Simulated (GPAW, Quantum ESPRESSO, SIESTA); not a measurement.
## fcc Ir: pressure against volume, fitted and tested on a withheld row

System: fcc Ir, 1 Ir in the cell, space group Fm-3m.

Method: Kohn-Sham DFT, PBE, GBRV 1.5 ultrasoft pseudopotentials, plane waves (Quantum ESPRESSO 7.5). Settings shared by all rows: setting pp gbrv-pbe-1.5, setting xc PBE, setting ecut 45, setting ecutrho 270, setting stress on, setting alpha 0.3, setting mix plain, setting width 0.1, setting sym 1, setting ε 1.00e-8, setting k (14, 14, 14), 14×14×14 k-mesh.

Each row is one run; the cell is scaled evenly and the fractional positions agree within 0.0002.

The table, with one value held back (times on 2 MPI ranks of Arm Neoverse V2, shared host):

```
volume (Å³/atom)  pressure (GPa)   time
          13.331           36.56  4.6 s
          13.621           25.80    5 s
          13.911           16.34    5 s
            14.2            7.96  5.1 s
           14.49            0.54  5.1 s
           14.78           -6.03  5.2 s
           15.07          -11.83  5.2 s
           15.36          -16.96  5.2 s
          15.649               ?  5.2 s
```

**Question.** Choose a law, fit it, and give the withheld pressure (volume = 15.649 Å³/atom).

**Law.** The bulk modulus is B = −dP/d ln V, and it changes with volume, so the pressure is fitted as a parabola in u = ln(V/14.49). In symbols, P = c0 + c1 u + c2 u², with pressure in GPa.

**Fit.** Least squares on 8 rows gives c0 = 0.48258, c1 = -352.522 and c2 = 946.258.

| volume (Å³/atom) | u | computed | fit | computed − fit |
| --- | --- | --- | --- | --- |
| 13.331 | -0.083367 | 36.56 | 36.448 | 0.112 |
| 13.621 | -0.061846 | 25.80 | 25.904 | -0.104 |
| 13.911 | -0.040779 | 16.34 | 16.432 | -0.092 |
| 14.2 | -0.020217 | 7.96 | 7.996 | -0.036 |
| 14.49 | 0 | 0.54 | 0.483 | 0.057 |
| 14.78 | 0.019816 | -6.03 | -6.131 | 0.101 |
| 15.07 | 0.039247 | -11.83 | -11.895 | 0.065 |
| 15.36 | 0.058308 | -16.96 | -16.855 | -0.105 |

At V = 14.49, where u = 0, the slope gives B = −dP/d ln V = 353 GPa. The fit crosses zero pressure at u = 0.00137, V = 14.51 Å³/atom.

**Prediction.** At volume = 15.649 Å³/atom, u = 0.076948, so the law predicts -21.041 GPa. The computed value is -21.48 GPa, 0.439 below the prediction (2.1 % of it). The row lies beyond the fitted rows, so this is an extrapolation. The miss is 5 times the rms residual of the fit, 0.088.

[Logs are printed without paths, hosts, clocks, repeated set-up lines and the standing remarks that a program may print on its own settings, such as how far it seeks lower states.]

[Hosts, paths, dates, database ids (printed as entryN), source tags and the programs' standing remarks are cut or masked in the printed files.]
